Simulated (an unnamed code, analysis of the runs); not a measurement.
## (GeH2)2 chain with thiolate ends, between Au electrodes: current against bias, fitted and tested on a withheld row

System: (GeH2)2 chain with thiolate ends, between Au electrodes, 74 Au, 2 S, 2 Ge and 4 H in the cell. Electrodes: Au; the apex atoms were set 8.765 Å apart; the free molecule is [SH][GeH2][GeH2][SH]. Cell as run: a = 8.825, b = 8.825, c = 30.045 Å, angles 90.0, 90.0, 60.0°, 82 atoms.

Method: DFT PBE, plane waves, PAW; relaxation of a junction, electrodes held but for their tips; Landauer integrals over the computed T(E), interpolated linearly between its energies (unnamed code). Semilocal functionals put a molecule's frontier levels too near the Fermi level, so conductances off resonance usually come out too high. The mesh of 4 × 4 points across the current is coarse: where the lead's channel count steps, T(E) can show bumps that belong to the mesh. The free region is short: held atoms still bear up to 0.5 eV/Å after a relaxation. Spin-orbit coupling is left out, which matters for the bands of heavy atoms.

Current from the zero-bias T(E). The two levels move by half the bias each and T(E) is held rigid.

The table, with one value held back:

```
bias (V)  current (μA)
       0          0.00
     0.1          1.24
     0.2          2.46
     0.3          3.67
     0.4          4.87
     0.5          6.08
     0.6          7.42
     0.7          9.20
     0.8             ?
```

**Question.** Choose a law, fit it, and give the withheld current (bias = 0.8 V).

**Law.** With a transmission fixed at zero bias and a window split evenly, the current is odd in the bias: the first term is the conductance and the next ones follow the change of the transmission across the window. In symbols, I = c1 V + c3 V³ + c5 V⁵, with current in μA.

**Fit.** Least squares on 7 rows gives c1 = 12.5691, c3 = -4.7631 and c5 = 12.0523.

```
bias (V)  computed    fit  computed − fit
     0.1      1.24  1.252          -0.012
     0.2      2.46  2.480          -0.020
     0.3      3.67  3.671          -0.001
     0.4      4.87  4.846           0.024
     0.5      6.08  6.066           0.014
     0.6      7.42  7.450          -0.030
     0.7      9.20  9.190           0.010
```

In this fit the linear term is a conductance of 0.162 G₀ (G₀ = 77.48 μS).

**Prediction.** At bias = 0.8 V the law predicts 11.566 μA. The computed value is 11.64 μA, 0.074 above the prediction (0.6 % of it). The row lies beyond the fitted rows, so this is an extrapolation. The miss is 4.1 times the rms residual of the fit, 0.018.

The run (unnamed code, SCF, transmission and DOS, PBE, GeH2Au37S, 82 atoms, k-mesh 4×4×1, cutoff 420 eV) took 7.9 min on 1 × NVIDIA GB200 (shared by up to 2 runs) with 16 threads of Arm Neoverse V2, shared host.

[Logs are printed without paths, hosts, clocks, repeated set-up lines and the standing remarks that a program may print on its own settings, such as how far it seeks lower states.]

[Hosts, paths, dates, database ids (printed as entryN), source tags and the programs' standing remarks are cut or masked in the printed files.]
